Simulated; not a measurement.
## Band gap of MgI2/MgI2 (1T bilayer) from density functionals to GW

What gap does each level of theory give for MgI2/MgI2 (1T bilayer), and in what time?

Calculated with an electronic-structure code; density functionals, hybrids and G0W0, plane waves, PAW.

Report form: the programs' logs are mostly left out.

## Step 1: Set-up

The cell holds 6 atoms: 2 Mg and 4 I. Cell: a = 4.127 Å, b = 4.127 Å, c = 44.900 Å, α = 90.0°, β = 90.0°, γ = 120.0°. It derives from I2Mg1. Regions: layer 1 (MgI2), 3 atoms (1 Mg and 2 I); layer 2 (MgI2), 3 atoms (1 Mg and 2 I). Vacuum lies along c.

The structure was relaxed with PBE-D3(BJ). At the settings of the band run the largest force is still 0.09 eV/Å. The runs that relaxed it are not among those shown. Spin-orbit coupling is left out unless a step names it. The default PAW set here is soft_2. Its files were made with PBE. The Coulomb interaction is cut off across the vacuum.

## Step 2: PBE on the 6×6×1 mesh

Levels along a band path and on the mesh show where this functional puts the band edges.

This step: DFT, PBE, plane waves, PAW.

input.yaml reads:

```yaml
crystal:
  lattice:
    - [4.1273425794, 0.0, 0.0]
    - [-2.0636712897, 3.5743835239, 0.0]
    - [0.0, 0.0, 44.9]
  atoms:
    - { symbol: Mg, position: [0.0, 0.0, 0.4164287295] }
    - { symbol: I, position: [0.3333333333, 0.6666666667, 0.4538628034] }
    - { symbol: I, position: [0.6666666667, 0.3333333333, 0.3789632776] }
    - { symbol: Mg, position: [0.0, 0.0, 0.5835712705] }
    - { symbol: I, position: [0.6666666667, 0.3333333333, 0.6210367224] }
    - { symbol: I, position: [0.3333333333, 0.6666666667, 0.5461371966] }
  periodic: [true, true, false]
kpoints:
  mp_grid: { grid: [6, 6, 1] }
  band_path:
    path:
      - [0, 0, 0]
      - [0.5, 0, 0]
      - [0.3333333333333, 0.3333333333333, 0]
      - [0, 0, 0]
    npoints: 10
hamiltonian:
  xc: pbe
scf:
  occupations: { method: fermi_dirac, width: 0.02 }
  n_extra_bands: 6
output:
  eigenvalues: true
  forces: true
  stress: true
  write_density: true
  write_potential: true
  elf: true
  volumetric_format: npy
```

The run is started by

```console
$ dft run input.yaml --threads 4 --pin off --max-ram 17510MiB --backend cpu --events-out ev --progress --plain --runs-dir out
```

The job ended after 22 s (4 threads of Arm Neoverse V1, shared host; peak memory 1.5 GiB; 84 s of CPU time).

Numbers from this step:

* filled bands: 44
* gap: 3.524 eV
* valence top at: Γ
* conduction bottom at: M
* least direct gap: 3.951 eV
* cell height: 44.90 Å
* thickness between outer atoms: 10.87 Å
* ionisation potential (top face): 6.327 eV
* electron affinity (top face): 2.803 eV

Over mesh and path the gap is 3.524 eV, from k = Γ to k = (0.500, 0.000, 0.000). The least direct gap found is 3.951 eV, at k = Γ. The program's warnings for this run: xc potential rough in thin density.

## Step 3: PBE+SOC on the 6×6×1 mesh

This run has two-component orbitals with spin-orbit coupling.

This step: DFT, PBE with spin-orbit coupling, plane waves, PAW.

input.yaml, the sections that differ from step 2:

```yaml
kpoints:
  mp_grid: { grid: [6, 6, 1] }
  band_path:
    path: [[0.0, 0.0, 0.0], [0.5, 0.0, 0.0], [0.3333333333, 0.3333333333, 0.0]]
    npoints: 1
scf:
  occupations: { method: fixed }
  n_extra_bands: 12
magnetization:
  noncollinear: true
  spin_orbit: true
output:
  eigenvalues: true
  forces: true
  stress: true
# crystal, hamiltonian: as in step 2
```

Elapsed: 89 s, on 4 threads; peak memory 4.2 GiB; 5.9 min of CPU time.

Numbers from this step:

```yaml
gap: 3.168 eV
valence_top_at: Γ
conduction_bottom_at: M
least_direct_gap: 3.597 eV
cell_height: 44.90 Å
thickness_between_outer_atoms: 10.87 Å
ionisation_potential_top_face: 5.960 eV
electron_affinity_top_face: 2.792 eV
```

Over mesh and listed points the gap is 3.168 eV, from k = Γ to k = (0.500, 0.000, 0.000). The least direct gap found is 3.597 eV, at k = Γ. PBE+SOC against PBE: 3.168 − 3.524 = −0.356 eV, with the same mesh, set of files (read in its fully relativistic form for the spin-orbit run) and cutoff, and both edges at the same k points. The spin-orbit run sees mesh and listed points alone, so its gap is an upper bound: the coupling can move an edge off these points, the more so as this crystal has no centre of inversion, and the change over the zone, its sign included where it is small, is not known.

## Step 4: HSE06 on the 3×3×1 mesh

HSE06 mixes in a quarter of exact exchange at short range.

This step: DFT, HSE06, plane waves, PAW.

input.yaml: that of step 3 with these lines changed.

```diff
@@ -14,3 +14,3 @@
 kpoints:
-  mp_grid: { grid: [6, 6, 1] }
+  mp_grid: { grid: [3, 3, 1] }
   band_path:
@@ -19,12 +19,7 @@
 hamiltonian:
-  xc: pbe
+  xc: hse06
 scf:
   occupations: { method: fixed }
-  n_extra_bands: 12
-magnetization:
-  noncollinear: true
-  spin_orbit: true
+  n_extra_bands: 6
 output:
   eigenvalues: true
-  forces: true
-  stress: true
```

The job ended after 2 min (4 threads; peak memory 5.2 GiB).

This step gave:

| Item | Value |
| --- | --- |
| gap | 4.476 eV |
| valence top at | Γ |
| conduction bottom at | M |
| least direct gap | 4.984 eV |
| ionisation potential (top face) | 6.981 eV |
| electron affinity (top face) | 2.505 eV |
| exact-exchange fraction | 0.25 |

Over mesh and listed points the gap is 4.476 eV, from k = Γ to k = (0.500, 0.000, 0.000). The least direct gap found is 4.984 eV, at k = (0.500, 0.000, 0.000). On the 3×3×1 mesh alone the same run gives 4.985 eV, so that mesh misses an edge of HSE06: 4.985 − 4.476 = +0.509 eV. HSE06 against PBE: 4.476 − 3.524 = +0.952 eV. The runs also differ in mesh (6×6×1 and 3×3×1), so how much of this comes from the functional alone is not known.

## Step 5: G0W0@PBE, 3×3×1 mesh, 976 empty bands, screening to 75 eV

G0W0 replaces the xc potential by a self-energy built once from the orbitals of the start. Levels are corrected in the window of bands that the input names, at points of the mesh.

This step: G0W0 on PBE, plane waves, PAW.

input.yaml: that of step 4 with these lines changed.

```diff
@@ -15,11 +15,12 @@
   mp_grid: { grid: [3, 3, 1] }
-  band_path:
-    path: [[0.0, 0.0, 0.0], [0.5, 0.0, 0.0], [0.3333333333, 0.3333333333, 0.0]]
-    npoints: 1
 hamiltonian:
-  xc: hse06
+  xc: pbe
 scf:
   occupations: { method: fixed }
-  n_extra_bands: 6
-output:
-  eigenvalues: true
+  convergence: { dr2_threshold: 1.0e-10 }
+gw:
+  n_empty_bands: 976
+  ecut_chi: 75.0
+  qp_bands: [v2, c2]
+  qp_kpoints: band_edges
+  screening: { model: contour_deformation }
```

It took 13 min on 4 threads; peak memory 13 GiB.

Numbers from this step:

```yaml
bands_summed: 1020
plane_waves_in_the_screening_matrix: 933
g0w0_gap_over_the_corrected_points: 5.709 eV
k_of_the_valence_top: 0, 0, 0
k_of_the_conduction_bottom: 0, 0, 0
starting_gap_on_the_mesh: 3.938 eV
z_at_the_valence_top: 0.7867
z_at_the_conduction_bottom: 0.8197
least_direct_g0w0_gap_over_the_corrected_points: 5.709 eV
```

Over all 3 irreducible mesh points the G0W0 gap is 5.709 eV, direct, at k = Γ. The PBE gap of this run on the mesh is 3.938 eV. The two states that bound the G0W0 gap lie that far apart at the start, so the correction of the gap is 5.709 − 3.938 = +1.771 eV.

## Step 6: Gap and time by level

Each gap is the least one over the points named; times are wall times on shared hosts, not benchmarks. A G0W0 time includes the run's own self-consistent start. Runs with listed points see these and the mesh alone, so an edge that moves elsewhere is missed. Rows marked * are further runs, not shown as steps, whose inputs differ from the G0W0 step on the same start in the columns given; solver thresholds can differ too.

```csv
level,mesh,"files, cutoff","bands summed, screening",points,gap (eV),valence top,conduction bottom,least direct gap (eV),time
PBE,6×6×1,"soft_2 PAW, 420 eV",-,mesh and path,3.524,Γ,"(0.500, 0.000, 0.000)",3.951,22 s
PBE+SOC,6×6×1,"soft_2 PAW, 420 eV",-,mesh and listed points,3.168,Γ,"(0.500, 0.000, 0.000)",3.597,89 s
HSE06,3×3×1,"soft_2 PAW, 420 eV",-,mesh and listed points,4.476,Γ,"(0.500, 0.000, 0.000)",4.984,2 min
G0W0@PBE*,3×3×1,"soft_2 PAW, 420 eV","438, 41 eV",all 3 irreducible mesh points,5.509,Γ,Γ,5.509,2.2 min
G0W0@PBE,3×3×1,"soft_2 PAW, 420 eV","1020, 75 eV",all 3 irreducible mesh points,5.709,Γ,Γ,5.709,13 min
```

## Step 7: Results

| Item | Value |
| --- | --- |
| PBE, over mesh and path | 3.524 eV |
| PBE+SOC, over mesh and listed points | 3.168 eV |
| HSE06, over mesh and listed points | 4.476 eV |
| G0W0@PBE (1020 bands, 3×3×1), over all 3 irreducible mesh points | 5.709 eV |
| known limits | finite bands, screening cutoff and k mesh; no spin-orbit coupling in G0W0 |

What this shows: The rows run from 3.168 eV (PBE+SOC) to 5.709 eV (G0W0@PBE (1020 bands, 3×3×1)). They differ in mesh, bands and screening cutoff of G0W0 and the points over which the gap was sought as well as in level, so only pairs that share these are like for like. PBE+SOC against PBE: 3.168 − 3.524 = −0.356 eV, with the same mesh, set of files (read in its fully relativistic form for the spin-orbit run) and cutoff, and both edges at the same k points. The spin-orbit run sees mesh and listed points alone, so its gap is an upper bound: the coupling can move an edge off these points, the more so as this crystal has no centre of inversion, and the change over the zone, its sign included where it is small, is not known. G0W0@PBE (1020 bands, 3×3×1) moves the gap of its own start on the mesh by 5.709 − 3.938 = +1.771 eV, between the same two levels. Over mesh and path, PBE puts the conduction bottom at k = (0.500, 0.000, 0.000), where no G0W0 correction was computed. The G0W0 gap over the whole zone is therefore not known from this run; at its settings it can only be equal to or under the 5.709 eV found, and no correction is carried over from another point. For the start itself the gap is 3.524 eV over mesh and path and 3.938 eV on the mesh of the G0W0 run, in runs that differ in mesh (6×6×1 and 3×3×1). What spin-orbit coupling does to the G0W0 levels was not computed, so no sum with the G0W0 gap is formed. For G0W0@PBE: from 438 bands and 41 eV to 1020 bands and 75 eV the gap moves by 5.709 − 5.509 = +0.200 eV; bands and screening cutoff rise together, so their parts are not told apart. Two runs can't test a law of convergence, so the limit is not known. The G0W0 runs are scalar-relativistic. No pair of G0W0 runs that differ in the mesh alone is shown (3×3×1 is a supercell whose nearest images lie 12 Å apart), so the error from the mesh is not known here. G0W0 is shown with one set of atomic data (soft_2 PAW), so the error from the files is not known here.

[Paths, hosts, dates, memory and timing lines, banners, echoed tables and standing remarks are left out of the program output.]

[Logs are printed without paths, hosts, clocks, repeated set-up lines and the standing remarks that a program may print on its own settings, such as how far it seeks lower states.]

[Runs of the session that timed out or met a known fault of the program may be left out.]

[Cells called generated may have been cut or substituted from an entry of the Crystallography Open Database or the Materials Project.]

[Hosts, paths, dates, database ids (printed as entryN), source tags and the programs' standing remarks are cut or masked in the printed files.]
